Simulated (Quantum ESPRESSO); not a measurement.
# Core-hole calculation of the Zn K edge in ScZn (Pm-3m), part 2 of 4

Aim: the near-edge shape at the Zn K edge of ScZn (Pm-3m), and what the core hole does to it.

Quantum ESPRESSO 7.5; X-ray absorption near-edge structure, plane-wave PAW PBEsol, one-electron final states by a Lanczos continued fraction.

So far. Step 2 (Ground state of the crystal): The mesh shows no gap, so the system is treated as a metal and the core electron is put at the Fermi level (neutral cell). Step 3 (Spectrum without a core hole, Zn atom 1): Main maxima below 30 eV (height): 1.6 eV (0.55), 8.2 eV (1.46), 13.2 eV (1.27), 17.0 eV (1.14), 22.8 eV (1.38) and 27.0 eV (1.47). A K edge sees empty p states on the absorber.

### 5. The atom with a core hole

Level of this step: all-electron atom with a core hole and its PAW potential, PBEsol, scalar-relativistic (Quantum ESPRESSO).

The final state has one core electron fewer, so a PAW data set is made for an atom with that hole.

Zn.pbesol-dn-kjpaw-1sch.ld1.in reads:

```
&input
   title='Zn', zed=30., rel=1, iswitch=3, dft='PBESOL',
   config='1s1 2s2 2p6 3s2 3p6 4s2 4p1 3d10'
/
&inputp
   file_pseudopw='Zn.pbesol-dn-kjpaw-1sch.UPF', author='',
   lpaw=.true.,
   pseudotype=3,
   lloc=-1,
   rcloc=1.9,
   which_augfun='PSQ',
   rmatch_augfun_nc=.true.,
   nlcc=.true.,
   new_core_ps=.true.,
   rcore=1.0,
   tm=.true.,
   zval=13,
   lgipaw_reconstruction=.true., use_paw_as_gipaw=.true.
/
6
4S  1  0  2.00  0.00  1.08  2.20  0.0
4S  1  0  0.00  6.10  1.08  2.20  0.0
4P  2  1  1.00  0.00  1.08  2.20  0.0
4P  2  1  0.00  6.30  1.08  2.20  0.0
3D  3  2  10.00  0.00  1.08  1.70  0.0
3D  3  2  0.00  -0.80  1.08  1.70  0.0
```

Run with:

```bash
> ld1.x < Zn.pbesol-dn-kjpaw-1sch.ld1.in > Zn.pbesol-dn-kjpaw-1sch.ld1.out
```

What it wrote:

```text
     [... banner and references ...]
PAW data will be used for GIPAW calculation
     --------------------------- All-electron run ----------------------------

     Zn
     scalar relativistic calculation

     atomic number is 30.00
     dft =PBESOL   lsd =0 sic =0 latt =0  beta=0.20 tr2=1.0E-14
     Exchange-correlation= PBESOL
                           (   1   4  10   8   0   0   0)
     mesh =1201 r(mesh) =  99.36527 a.u. xmin = -7.00 dx = 0.01250
     1 Ry =  13.60569312 eV, c = 137.03599908

     n l     nl                  e(Ry)          e(Ha)          e(eV)
     1 0     1S 1( 1.00)      -725.2659      -362.6330     -9867.7456
     2 0     2S 1( 2.00)       -90.6922       -45.3461     -1233.9303
     2 1     2P 1( 6.00)       -80.5061       -40.2530     -1095.3411
[...]
3 2     3D 1(10.00)        -1.4376        -0.7188       -19.5595

     final scf error:  2.7E-15 reached in  37 iterations

     Etot =   -2877.062970 Ry,   -1438.531485 Ha,  -39144.435859 eV

     Ekin =    2914.860364 Ry,    1457.430182 Ha,   39658.695616 eV
     Encl =   -7114.088104 Ry,   -3557.044052 Ha,  -96792.099594 eV
     Eh   =    1445.563784 Ry,     722.781892 Ha,   19667.897240 eV
     Exc  =    -123.399014 Ry,     -61.699507 Ha,   -1678.929121 eV

     normalization and overlap integrals

     s(1S/1S) =  1.000000  <r> =   0.0498  <r2> =    0.0033  r(max) =   0.0325
     s(1S/2S) = -0.004482
     s(1S/3S) = -0.001675
     s(1S/4S) = -0.000437
     s(2S/2S) =  1.000000  <r> =   0.2209  <r2> =    0.0576  r(max) =   0.1848
[...]
s(2P/2P) =  1.000000  <r> =   0.1914  <r2> =    0.0449  r(max) =   0.1475
     s(2P/3P) = -0.000806
     s(2P/4P) = -0.000142
     s(3S/3S) =  1.000000  <r> =   0.6606  <r2> =    0.5041  r(max) =   0.5691
[...]
Encl =   -7114.088104 Ry,   -3557.044052 Ha,  -96792.099594 eV
     Eh   =    1445.563784 Ry,     722.781892 Ha,   19667.897240 eV
     Exc  =    -123.399014 Ry,     -61.699507 Ha,   -1678.929121 eV

     normalization and overlap integrals

[...]
s(2S/4S) = -0.000254
     s(2P/2P) =  1.000000  <r> =   0.1914  <r2> =    0.0449  r(max) =   0.1475
     s(2P/3P) = -0.000806
     s(2P/4P) = -0.000142
     s(3S/3S) =  1.000000  <r> =   0.6606  <r2> =    0.5041  r(max) =   0.5691
     s(3S/4S) = -0.000149
     s(3P/3P) =  1.000000  <r> =   0.6811  <r2> =    0.5474  r(max) =   0.5691
     s(3P/4P) = -0.000089
     s(4S/4S) =  1.000000  <r> =   2.3716  <r2> =    6.5443  r(max) =   1.9132
     s(4P/4P) =  1.000000  <r> =   3.3796  <r2> =   13.8021  r(max) =   2.5505
     s(3D/3D) =  1.000000  <r> =   0.8072  <r2> =    0.8550  r(max) =   0.5280

     ------------------------ End of All-electron run ------------------------

     ---------------------- Testing the pseudopotential ----------------------

     Zn
     scalar relativistic calculation

     atomic number is 30.00   valence charge is 13.00
     dft = SLA  PW   PSX  PSC   lsd =0 sic =0 latt =0  beta=0.20 tr2=1.0E-14
     mesh =1201 r(mesh) =  99.36527 xmin = -7.00 dx = 0.01250

     n l     nl             e AE (Ry)        e PS (Ry)    De AE-PS (Ry)
     1 0     4S   1( 2.00)       -0.64413       -0.64414        0.00000
     2 1     4P   1( 1.00)       -0.19207       -0.19207        0.00000
     3 2     3D   1(10.00)       -1.43759       -1.43760        0.00000

     eps = 7.7E-18  iter =  4

     Etot =   -2877.062970 Ry,   -1438.531485 Ha,  -39144.435859 eV
     Etotps =  -250.656252 Ry,    -125.328126 Ha,   -3410.352046 eV

     Ekin =     270.306593 Ry,     135.153296 Ha,    3677.708553 eV
     Encl =    -543.369849 Ry,    -271.684925 Ha,   -7392.923423 eV
     Ehrt =     145.806014 Ry,      72.903007 Ha,    1983.791877 eV
     Ecxc =    -123.399009 Ry,     -61.699505 Ha,   -1678.929053 eV
     (Ecc =     -19.455508 Ry,      -9.727754 Ha,    -264.705666 eV)

     ---------------------- End of pseudopotential test ----------------------
```

It took 0.87 s on 1 MPI rank of Intel Xeon 6975P-C (Granite Rapids), shared host; peak memory 0.12 GiB.

Removing the core electron and adding it to the valence shell costs the free atom 9686.2 eV.

### 6. Supercell with XCH, Zn atom 1

The holes are 5.8 Å apart. The excited electron is kept in the cell, where it fills the lowest empty states and screens the hole.

scf.in reads:

```
&control
   calculation='scf', prefix='x', pseudo_dir='../pp', outdir='tmp', tprnfor=.true.
/
&system
   ibrav=0, nat=8, ntyp=3, nbnd=58
   ecutwfc=62, ecutrho=450
   occupations='smearing', smearing='mv', degauss=0.015
/
&electrons
   conv_thr=8.0e-08, electron_maxstep=120
   mixing_beta=0.5
/
ATOMIC_SPECIES
Zn0 1.0 Zn.pbesol-dn-kjpaw-1sch.UPF
Zn 1.0 Zn.pbesol-dn-kjpaw.UPF
Sc 1.0 Sc.pbesol-spn-kjpaw.UPF
CELL_PARAMETERS angstrom
  3.35000000 3.35000000 3.35000000
  -3.35000000 3.35000000 -3.35000000
  -3.35000000 -3.35000000 3.35000000
ATOMIC_POSITIONS crystal
Zn0  0.50000000 0.00000000 0.00000000
Zn   0.50000000 0.50000000 0.50000000
Zn   0.00000000 0.00000000 0.50000000
Zn   0.00000000 0.50000000 0.00000000
Sc   0.00000000 0.00000000 0.00000000
Sc   0.00000000 0.50000000 0.50000000
Sc   0.50000000 0.00000000 0.50000000
Sc   0.50000000 0.50000000 0.00000000
K_POINTS automatic
5 5 5 0 0 0
```

Run with:

```bash
> OMP_NUM_THREADS=1 mpirun --oversubscribe --bind-to none -np 4 pw.x -nk 4 -in scf.in > scf.out
```

What it wrote:

```text
     [... banner and references ...]
[banner, memory and clock lines left out]
using ibrav=0 with symmetry is DISCOURAGED, use correct ibrav instead

     G-vector sticks info

     bravais-lattice index     =            0
     lattice parameter (alat)  =      10.9649  a.u.
     unit-cell volume          =    1014.8247 (a.u.)^3
     number of atoms/cell      =            8
     number of atomic types    =            3
     number of electrons       =        93.00
     number of Kohn-Sham states=           58
     kinetic-energy cutoff     =      62.0000  Ry
     charge density cutoff     =     450.0000  Ry
     scf convergence threshold =      8.0E-08
     mixing beta               =       0.5000
     number of iterations used =            8  plain     mixing
     Exchange-correlation= SLA  PW   PSX  PSC
                           (   1   4  10   8   0   0   0)

     celldm(1)=  10.964891  celldm(2)=   0.000000  celldm(3)=   0.000000
     celldm(4)=   0.000000  celldm(5)=   0.000000  celldm(6)=   0.000000

     crystal axes: (cart. coord. in units of alat)
               a(1) = (   0.577350   0.577350   0.577350 )
               a(2) = (  -0.577350   0.577350  -0.577350 )
               a(3) = (  -0.577350  -0.577350   0.577350 )

     reciprocal axes: (cart. coord. in units 2 pi/alat)
               b(1) = ( -0.000000  0.866025  0.866025 )
               b(2) = ( -0.866025  0.866025  0.000000 )
               b(3) = ( -0.866025 -0.000000  0.866025 )

     PseudoPot. #1 for Zn:     Pseudo is Projector augmented-wave + core cor, Zval = 13.0

     PseudoPot. #2 for Zn:     Pseudo is Projector augmented-wave + core cor, Zval = 12.0

[...]
End of self-consistent calculation

          k =-0.0000 0.0000 0.0000 (  8391 PWs)   bands (ev):

   -38.8204 -38.7899 -38.7899 -38.7899 -17.6176 -17.6176 -17.6176 -17.6104
   -17.6104 -17.6104 -17.4582 -17.4582 -17.4582 -17.4312 -17.4238 -17.4238
    -4.0636  -4.0636  -4.0636  -4.0251  -4.0251   2.5039   3.5199   3.5199
     3.5199   3.5312   3.5312   3.5332   3.6684   3.6684   3.6684   3.7563
     3.7563   3.7563   3.7952   3.7952   3.9722   6.0697   6.9312   6.9312
     9.3627   9.3627   9.3627   9.9656   9.9656   9.9656  10.6214  10.6214
    10.7155  10.7155  10.7155  12.6054  12.6054  12.6054  12.7393  12.7393
    12.7393  13.5209

     [... bands of 9 further k-points ...]

     the Fermi energy is    10.5961 ev

!    total energy              =   -1594.47782530 Ry
     total all-electron energy =    -19752.148742 Ry
     estimated scf accuracy    <       0.00000004 Ry
     smearing contrib. (-TS)   =      -0.00062401 Ry
     internal energy E=F+TS    =   -1594.47720129 Ry

     The total energy is F=E-TS. E is the sum of the following terms:
     one-electron contribution =    -408.43177098 Ry
     hartree contribution      =     283.06427099 Ry
     xc contribution           =    -258.35815663 Ry
     ewald contribution        =    -622.68156987 Ry
     one-center paw contrib.   =    -588.06997480 Ry

     convergence has been achieved in  10 iterations

     Forces acting on atoms (cartesian axes, Ry/au):

     atom    1 type  1   force =    -0.00000000    0.00000000    0.00000000
     atom    2 type  2   force =     0.00000000    0.00000000   -0.00000000
     atom    3 type  2   force =     0.00000000    0.00000000   -0.00000000
[...]
atom    7 type  3   force =    -0.00000000    0.00000000    0.00000000
     atom    8 type  3   force =     0.00000000   -0.00000000    0.00000000

     Total force =     0.000000     Total SCF correction =     0.000000

     XML data file, charge density, pseudopotentials, collected wavefunctions
```

Elapsed: 45 s, on 4 MPI ranks; peak memory 0.31 GiB.

Energy with the hole: -268741.674 eV, cores included.

### 7. Spectrum with XCH, Zn atom 1

The Lanczos recursion gives the spectrum without computing empty bands; each polarisation needs a run of its own on the full k mesh. xe0 is set between filled and empty states, and states below it are cut, here at the Fermi level, which holds the excited electron. The file of filecore holds the core orbital, taken from the hole-free data set.

xspectra.in reads:

```
&input_xspectra
   calculation='xanes_dipole', edge='K'
   prefix='x', outdir='tmp', xiabs=1, xe0=10.5961
   xonly_plot=.false., x_save_file='xanes.sav'
   xniter=3000, xcheck_conv=20, xerror=0.005
   xcoordcrys=.false., xepsilon(1)=1, xepsilon(2)=0, xepsilon(3)=0
/
&plot
   xnepoint=413, xemin=-10, xemax=45, terminator=.true., cut_occ_states=.true.
   xgamma=0.4
/
&pseudos
   filecore='../Zn.wfc'
/
&cut_occ
   cut_desmooth=0.1, cut_stepl=0.05, cut_stepu=0.05, cut_ierror=1e-5
/
5 5 5 0 0 0
```

Run with:

```bash
> OMP_NUM_THREADS=1 mpirun --oversubscribe --bind-to none -np 4 xspectra.x -nk 4 -in xspectra.in > xspectra.out
```

What it wrote:

```text
     [... banner and references ...]
Reading input_file

     calculation: xanes_dipole

     xepsilon  [cartesian coordinates]:   1.000000   0.000000   0.000000

     xonly_plot: FALSE
        => complete calculation: Lanczos + spectrum plot

     filecore (core-wavefunction file): ../Zn.wfc

     main plot parameters:
        cut_occ_states: TRUE
        gamma_mode:  constant
        -> using xgamma [eV]:  0.40
        xemin [eV]: -10.00
        xemax [eV]:  45.00
        xnepoint:  413
        xe0 [eV]:  10.596100 (energy zero read in input file)

     WARNING: variable ef_r is obsolete

                      Reading SCF save directory: x.save

     tmp/x.save/

     Exchange-correlation= PBESOL
                           (   1   4  10   8   0   0   0)

     G-vector sticks info

                           Getting the Fermi energy

     From SCF save directory:
        ehomo [eV]:   10.9321 (highest occupied level)
        elumo [eV]:   10.9739 (lowest occupied level)
        ef    [eV]:   10.9321

     -> ef (in eV) will be written in x_save_file

                           Energy zero of the spectrum

     -> ef will NOT be used as energy zero of the spectrum
       (because xe0 read in input file)

     G-vector sticks info

     bravais-lattice index     =            0
     lattice parameter (alat)  =      10.9649  a.u.
     unit-cell volume          =    1014.8247 (a.u.)^3
     number of atoms/cell      =            8
     number of atomic types    =            3
     number of electrons       =        93.00
     number of Kohn-Sham states=           58
     kinetic-energy cutoff     =      62.0000  Ry
     charge density cutoff     =     450.0000  Ry
     Exchange-correlation= PBESOL
                           (   1   4  10   8   0   0   0)

     celldm(1)=  10.964891  celldm(2)=   0.000000  celldm(3)=   0.000000
     celldm(4)=   0.000000  celldm(5)=   0.000000  celldm(6)=   0.000000

     crystal axes: (cart. coord. in units of alat)
               a(1) = (   0.577350   0.577350   0.577350 )
               a(2) = (  -0.577350   0.577350  -0.577350 )
               a(3) = (  -0.577350  -0.577350   0.577350 )

     reciprocal axes: (cart. coord. in units 2 pi/alat)
               b(1) = ( -0.000000  0.866025  0.866025 )
               b(2) = ( -0.866025  0.866025  0.000000 )
               b(3) = ( -0.866025 -0.000000  0.866025 )

     PseudoPot. #1 for Zn:     Pseudo is Projector augmented-wave + core cor, Zval = 13.0

     PseudoPot. #2 for Zn:     Pseudo is Projector augmented-wave + core cor, Zval = 12.0

     PseudoPot. #3 for Sc:     Pseudo is Projector augmented-wave + core cor, Zval = 11.0

     atomic species   valence    mass     pseudopotential
     Zn0              13.00     1.00000     Zn( 1.00)
     Zn               12.00     1.00000     Zn( 1.00)
     Sc               11.00     1.00000     Sc( 1.00)

     48 Sym. Ops., with inversion, found

   Cartesian axes

     site n.     atom                  positions (alat units)
         1        Zn0    tau(   1) = (   0.2886751   0.2886751   0.2886751  )
         2        Zn     tau(   2) = (  -0.2886751   0.2886751   0.2886751  )
         3        Zn     tau(   3) = (  -0.2886751  -0.2886751   0.2886751  )
         4        Zn     tau(   4) = (  -0.2886751   0.2886751  -0.2886751  )
         5        Sc     tau(   5) = (   0.0000000   0.0000000   0.0000000  )
         6        Sc     tau(   6) = (  -0.5773503   0.0000000   0.0000000  )
         7        Sc     tau(   7) = (   0.0000000   0.0000000   0.5773503  )
         8        Sc     tau(   8) = (   0.0000000   0.5773503   0.0000000  )

     number of k points=   125  Marzari-Vanderbilt smearing, width (Ry)=  0.0150

     Number of k-points >= 100: set verbosity='high' to print them.

     Dense  grid:   163591 G-vectors     FFT dimensions: (  80,  80,  80)

     Smooth grid:    67027 G-vectors     FFT dimensions: (  60,  60,  60)

     The potential is recalculated from file :
     tmp/x.save/charge-density

     Starting wfcs are   76 atomic wfcs
     Checking if some PAW data can be deallocated...

               Reading core wavefunction file for the absorbing atom

     ../Zn.wfc successfully read

                              Attributing the PAW radii
                     for the absorbing atom [units: Bohr radius]

        PAW proj 1: r_paw(l= 0)= 3.30  (1.5*r_cut)
        PAW proj 2: r_paw(l= 0)= 3.30  (1.5*r_cut)
        PAW proj 3: r_paw(l= 1)= 3.30  (1.5*r_cut)
        PAW proj 4: r_paw(l= 1)= 3.30  (1.5*r_cut)
        PAW proj 5: r_paw(l= 2)= 2.55  (1.5*r_cut)
        PAW proj 6: r_paw(l= 2)= 2.55  (1.5*r_cut)

        NB: The calculation will not necessary use all these r_paw values.
            - For a edge in the electric-dipole approximation,
              only the r_paw(l=1) values are used.
            - For a K edge in the electric-quadrupole approximation,
              only the r_paw(l=2) values are used.

            - For a L2 or L3 edge in the electric-quadrupole approximation,

              all projectors (s, p and d) are used.

                          Starting XANES calculation
                     in the electric dipole approximation

     Method of calculation based on the Lanczos recursion algorithm
        - STEP 1: Construction of a kpoint-dependent Lanczos basis,
          in which the Hamiltonian is tridiagonal (each 'iter'
          corresponds to the calculation of one more Lanczos vector)
        - STEP 2: Calculation of the cross-section as a continued fraction
          averaged over the k-points.

     ... Begin STEP 1 ...

        Radial transition matrix element(s) used in the calculation of the
        initial vector of the Lanczos basis (|tilde{phi}_abs> normalized)
        | For PAW proj. (l=1) #1: radial matrix element =   0.003308496
        | For PAW proj. (l=1) #2: radial matrix element =   0.006483087

NB: the    32 k-point are not all listed below because npool=  4
        |-------------------------------------------------------------
        ! k-point #     1:  (-0.0000,  0.0000,  0.0000),  0.0160,   1
        |-------------------------------------------------------------
 okvan= T
        |   Norm of the initial Lanczos vector: 0.48411857E-02
        |   Estimated error at iter     20:   1.01070956
        |   Estimated error at iter     40:   0.56086158
        |   Estimated error at iter     60:   0.58711728
        |   Estimated error at iter     80:   0.24658303
        |   Estimated error at iter    100:   0.12387081
[...]
!   => CONVERGED at iter    160 with error=  0.00002301
        |-------------------------------------------------------------
        ! k-point #     2:  (-0.1732, -0.0000,  0.1732),  0.0160,   1
        |-------------------------------------------------------------
 okvan= T
        |   Norm of the initial Lanczos vector: 0.48411762E-02
[...]
!   => CONVERGED at iter    500 with error=  0.00407962
        |-------------------------------------------------------------
     [... 29 further k-points ...]
        ! k-point #    32:  (-0.3464,  0.3464,  0.3464),  0.0160,   1
        |-------------------------------------------------------------
 okvan= T
        |   Norm of the initial Lanczos vector: 0.48411826E-02
[...]
|   Estimated error at iter    420:   0.01965795
        |   Estimated error at iter    440:   0.01655661
        |   Estimated error at iter    460:   0.00998271
        !   => CONVERGED at iter    480 with error=  0.00471258

     Results of STEP 1 successfully written in x_save_file
     x_save_file name:
     ->  xanes.sav
     x_save_file version:  2

     ... End STEP 1 ...

     ... Begin STEP 2 ...

     The spectrum is calculated using the following parameters:
        xe0 [eV]:   10.5961
        the occupied states are elimintate from the spectrum
        xemin [eV]: -10.00
        xemax [eV]:  45.00
        xnepoint:  413
        constant broadening parameter [eV]:    0.400
        Core level energy [eV]:  -9659.
         (from electron binding energy of neutral atoms in X-ray data booklet)

     Cross-section successfully written in xanes.dat

     ... End STEP 2 ...

                                END JOB XSpectra
```

The job ended after 95 s (4 MPI ranks; peak memory 0.24 GiB; 6.3 min of CPU time).

The Zn K spectrum, Zn atom 1, excited-electron core hole (neutral cell) (energy from the energy zero of the input (xe0, at the border of filled and empty states); intensity scaled to a mean of 1 over the first 20 eV; folded afterwards to Lorentzian half width 0.83 eV up to 4 eV, rising linearly to 1.75 eV at 25 eV; the points at xe0, where the cut of filled states can leave a spike, are interpolated):

| E (eV) | intensity |
| --- | --- |
| -2.0 | 0.11 |
| -1.5 | 0.13 |
| -1.0 | 0.16 |
| -0.5 | 0.22 |
| 0.0 | 0.31 |
| 0.5 | 0.41 |
| 1.0 | 0.53 |
| 1.5 | 0.61 |
| 2.0 | 0.59 |
| 2.5 | 0.57 |
| 3.0 | 0.59 |
| 3.5 | 0.70 |
| 4.0 | 0.82 |
| 4.5 | 0.92 |
| 5.0 | 1.02 |
| 5.5 | 1.13 |
| 6.0 | 1.25 |
| 6.5 | 1.37 |
| 7.0 | 1.50 |
| 7.5 | 1.56 |
| 8.0 | 1.49 |
| 8.5 | 1.37 |
| 9.0 | 1.23 |
| 9.5 | 1.09 |
| 10.0 | 1.02 |
| 10.5 | 1.02 |
| 11.0 | 1.07 |
| 11.5 | 1.12 |
| 12.0 | 1.13 |
| 12.5 | 1.10 |
| 13.0 | 1.06 |
| 13.5 | 1.07 |
| 14.0 | 1.08 |
| 14.5 | 1.06 |
| 15.0 | 1.00 |
| 15.5 | 0.98 |
| 16.0 | 0.97 |
| 16.5 | 0.98 |
| 17.0 | 0.97 |
| 17.5 | 0.96 |
| 18.0 | 0.96 |
| 18.5 | 0.98 |
| 19.0 | 1.02 |
| 19.5 | 1.06 |
| 20.0 | 1.09 |
| 20.5 | 1.12 |
| 21.0 | 1.15 |
| 21.5 | 1.18 |
| 22.0 | 1.23 |
| 22.5 | 1.27 |
| 23.0 | 1.30 |
| 23.5 | 1.30 |
| 24.0 | 1.28 |
| 24.5 | 1.25 |
| 25.0 | 1.23 |
| 25.5 | 1.23 |
| 26.0 | 1.25 |
| 26.5 | 1.26 |
| 27.0 | 1.26 |
| 27.5 | 1.25 |
| 28.0 | 1.22 |
| 28.5 | 1.19 |
| 29.0 | 1.15 |
| 29.5 | 1.12 |
| 30.0 | 1.10 |
| 30.5 | 1.10 |
| 31.0 | 1.12 |
| 31.5 | 1.15 |
| 32.0 | 1.19 |

Main maxima below 30 eV (height): 1.6 eV (0.61), 7.5 eV (1.56), 11.9 eV (1.14), 14.0 eV (1.08), 23.2 eV (1.30) and 26.8 eV (1.26). 

The total-energy difference is 9686.66 eV. One term is added: -30.96 eV, since the hole is spin-paired here and a spin-polarised one costs that much less in the free atom (computed apart). The photon energy is then 9655.70 eV. The tabulated edge of the element is 9659 eV. The functional leaves an error in such absolute values: in the free atom PBEsol prices this hole 8.8 eV below PBE (computed apart), and PBE is itself good to a few eV.

[end of part 2 of 4]

[Banner, clock and machine lines of the logs are left out without a mark of their own.]

[Logs are printed without paths, hosts, clocks, repeated set-up lines and the standing remarks that a program may print on its own settings, such as how far it seeks lower states.]

[Hosts, paths, dates, database ids (printed as entryN), source tags and the programs' standing remarks are cut or masked in the printed files.]

[Lists of maxima count a maximum above −3 eV only where it reaches 4 % of the highest in the window and stands out from its surroundings by 2 % of it (1.5 % where it reaches 55 %); shoulders and weaker maxima are passed over, and of the rest the first, up to two pre-edge ones and the few strongest are named.]
